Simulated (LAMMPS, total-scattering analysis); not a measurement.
# Bridging oxygens and Qⁿ classes in the glass 58 SiO₂ – 16 TiO₂ – 26 K₂O, counted from its composition

The flow of a silicate melt, and the expansion and durability of its glass, depend on how far the SiO₄ tetrahedra are joined through shared oxygens. For a potassium silicate with titania we ask how much of this linkage follows from the composition alone, and whether a melt-quench simulation bears the counting out.

## Counting bonds

Let the cell hold T network formers, here silicon only, each bound to four oxygens. Potassium and titanium are treated as modifiers. An oxygen bound to two formers is bridging, and one bound to a single former is non-bridging. If no other kind occurs, counting atoms and then bonds gives

N_BO + N_NBO = N_O

2N_BO + N_NBO = 4T

Twice the first line less the second gives the non-bridging oxygens, and from them the mean number of bridges a tetrahedron:

N_NBO = 2N_O − 4T

n̄ = 4 − N_NBO/T

A tetrahedron with n bridges belongs to class Qⁿ. The mean doesn't fix the spread over classes, so a further assumption is needed. If each corner bridges independently with probability p = n̄/4, the spread is binomial, and

Q²(random) = 6p²(1 − p)²

If non-bridging oxygens avoid sharing a tetrahedron as far as the mean allows, only the two classes next to n̄ occur. For n̄ between 1 and 2 these are Q¹ and Q², and the share of Q² is n̄ − 1.

Now let N₀ oxygens be free, bound to no former, and N₃ be triclusters, bound to three. The same two counts then give

N₁ + 2N₀ − N₃ = 2N_O − 4T

where N₁ is the true number of non-bridging oxygens. Composition fixes only this combination.

## The numbers for this glass

| quantity | symbol | value | unit | origin |
| --- | --- | --- | --- | --- |
| atoms of Si in the cell | N_Si | 192 | – | from the composition of the simulated cell |
| atoms of O in the cell | N_O | 579 | – | from the composition of the simulated cell |
| share of free oxygens | f_0 | 8.8 | % | computed [1] |
| share of oxygens with three formers | f_3 | 0 | % | computed [1] |

[1] Computed: LAMMPS, classical molecular dynamics, Morse and Coulomb pair potential with partial charges (Pedone and co-workers, 2006).

With T = N_Si = 192, the non-bridging oxygens are

N_NBO = 2 × 579 − 4 × 192 = 390

which leaves 579 − 390 = 189 bridging oxygens. The non-bridging share is

f_NBO = 100 × 390/579 = 67.4 %

For each tetrahedron,

NBO/T = 390/192 = 2.03

n̄ = 4 − 2.03 = 1.97

The nominal formula brings exactly three oxygens for each silicon, which would make n̄ exactly 2. The small difference comes from the slight excess of oxygen in the finite cell.

The random model gives

p = 1.97/4 = 0.492

Q²(random) = 100 × 6 × 0.492² × (1 − 0.492)² = 37.5 %

and the two-class model gives

Q²(two-class) = 100 × (1.97 − 1) = 97.0 %

Connectivity can also be expressed as mechanical constraints. An atom with r ≥ 2 bonds has r/2 stretching and 2r − 3 angular constraints: 7 for silicon and 2 for a bridging oxygen. A non-bridging oxygen has one network bond and no angle, hence ½. Per network atom,

n_c = (7 × 192 + 2 × 189 + 390/2)/(192 + 579) = 2.49

This lies below the rigidity threshold of three, so the silicate network on its own is floppy. The count takes all angular constraints as intact and omits those around the modifiers.

## Allowing for free oxygens

The simulation uses classical molecular dynamics with a fitted pair potential. Bonds are counted within a cutoff at the first minimum of each pair function.

Oxygens by number of formers bound, simulated glass (computed: LAMMPS, classical molecular dynamics, Morse and Coulomb pair potential with partial charges (Pedone and co-workers, 2006)):

| formers bound | share (%) |
| --- | --- |
| 0 | 8.80 |
| 1 | 49.7 |
| 2 | 41.5 |
| 3 or more | 0 |

Dividing the extended bond count by N_O gives the corrected non-bridging share:

f₁′ = f_NBO − 2f₀ + f₃ = 67.4 − 2 × 8.8 + 0 = 49.8 %

| step | symbol | value | unit |
| --- | --- | --- | --- |
| network formers | T | 192.0 | – |
| non-bridging oxygens | N_NBO | 390.0 | – |
| share of the oxygens that are non-bridging | f_NBO | 67.4 | % |
| non-bridging oxygens a tetrahedron | NBO/T | 2.03 | – |
| mean number of bridges a tetrahedron | n̄ | 1.97 | – |
| probability that a corner bridges | p | 0.492 | – |
| share of Q2, random model | Q^2_rand | 37.5 | % |
| share of Q2, two-class model | Q^2_bin | 97.0 | % |
| constraints an atom of the network (formers and oxygens): 7 a tetrahedral atom, 2 a bridging, ½ a non-bridging oxygen | n_c | 2.49 | – |
| non-bridging share allowed for free oxygens and triclusters | f_1' | 49.8 | % |

## What the simulation confirms

| quantity | this estimate | held against | unit | estimate less reference |
| --- | --- | --- | --- | --- |
| share of non-bridging oxygens | 67.4 | 49.7 (a) | % | +17.7 |
| the same with free oxygens and triclusters counted | 49.8 | 49.7 (a) | % | +0.10 |
| mean number of bridges | 1.97 | 2.50 (a) | – | −0.530 |
| share of Q2, random model | 37.5 | 29.7 (a) | % | +7.80 |
| share of Q2, two-class model | 97.0 | 29.7 (a) | % | +67.3 |

(a) Full calculation, as in [1].

The simple count puts the non-bridging share 17.7 percentage points too high. Free oxygens account for the miss, but the corrected agreement is not an independent prediction: f₀ comes from the same run, and the extended count is an identity when silicon is four-coordinated. The agreement shows that the mean coordination of silicon in the simulated glass is four, within rounding.

The same cause explains the missing bridges. Without triclusters,

N_BO = 4T − N_O + N₀

so the composition gives 189 bridging oxygens as a minimum, and every free oxygen adds one more. Each added bridge serves two tetrahedra, which raises n̄ by 2f₀N_O/T, with f₀ as a fraction. In round numbers this is 2 × 0.09 × 3 ≈ 0.5, the size of the shortfall. The constraint count changes too: with the roughly 50 free oxygens left out of the network and the same number of bridges added, n_c rises to about 2.7, still below the threshold.

Qⁿ classes over all tetrahedra, simulated glass (computed: LAMMPS, classical molecular dynamics, Morse and Coulomb pair potential with partial charges (Pedone and co-workers, 2006)):

| n | share (%) |
| --- | --- |
| 0 | 3.10 |
| 1 | 13.0 |
| 2 | 29.7 |
| 3 | 39.1 |
| 4 | 15.1 |

The spread over classes must be judged at the simulated mean. With n̄ = 2.50, p is about 0.63 and the random model gives about 33 % Q². The remaining difference of some three points is no larger than the counting scatter expected from 192 tetrahedra. The two-class model fails even with the corrected mean: it would allow only Q² and Q³, in equal parts, whereas nearly a third of the simulated tetrahedra lie in other classes. This favours random bridging in the simulated glass, but simulation quenches are very fast and freeze in the disorder of a hot melt. A glass cooled at laboratory rates may have a narrower spread.

The weightiest choice for this composition is the role of titanium. It binds oxygen strongly and acts in part as a former: in the simulated glass most titanium atoms have four oxygen neighbours, and nearly all the others five. Yet a Si–O–Ti link counts here as non-bridging. The cell holds about 50 titanium atoms; counting them all as four-coordinated formers would take four from N_NBO for each, and so roughly halve it. Many of the free oxygens may likewise sit in Ti–O–Ti links, though this is a conjecture, since the shares above do not separate titanium from potassium neighbours. The counted n̄ therefore describes the silicate part of the network, and understates how firmly the whole glass is tied together. Composition alone thus gives, in the absence of triclusters, a lower bound on the linkage between silicate tetrahedra. How far the glass lies above it depends on the free oxygens, which the composition does not fix.

Measured cost of a run of the study that this comes from (LAMMPS, dynamics of 36979 steps in all, K58Ti18Si64O193, 999 atoms): 2.7 min on 1 thread of Intel Xeon Platinum 8488C (Sapphire Rapids), shared host.
